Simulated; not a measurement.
Entries from a set of simulations; values are calculated unless marked as measured.

## In in Ag(111), 2x2: scattering by a point defect

The cell holds 44 atoms: 43 Ag and 1 In. Its edges and angles: a = 5.779 Å, b = 5.779 Å, c = 26.004 Å, α = 86.8°, β = 93.2°, γ = 120.0°. It derives from Ag. Regions: lead, 24 atoms (24 Ag); scattering region, 20 atoms (19 Ag and 1 In). The structure is stacked along c, and the current runs across the ab planes.

| Quantity | Value |
| --- | --- |
| method | plane-wave DFT, PBE, PAW files; ballistic transport by layer matching (Landauer), zero bias; PAW set soft_1 (and 2 further levels or steps) |
| program | unnamed code |
| settings of one run | cutoff 420 eV, 4×4×1 k-mesh, Fermi-Dirac occupations, smearing width 0.1 eV, face Ag(111), defect In, site substitutional, lateral cell 2x2, PAW set soft 1 |
| cost | 2 runs, 17 min in all on 4 threads of Intel Xeon Platinum 8559C (Emerald Rapids), shared host (the runs of this entry) |
| share of channels that pass, rigid | 0.889 |
| area resistance, rigid | 0.145 fΩ m² |
| resistivity per at.% from the area resistance, times 3/4, rigid | 1.84 µΩ cm |

The plane of defects adds 0.14 fΩ m². Scaled to one atomic per cent that is 2.5 µΩ cm as it stands and 1.8 with the factor 3/4 for isotropic scattering on a spherical Fermi surface. These are rough estimates of the dilute value, not bounds. One In in each 2x2 cell reflects 11 % of the lead's channels.

[Hosts, paths, dates, database ids (printed as entryN), source tags and the programs' standing remarks are cut or masked in the printed files.]
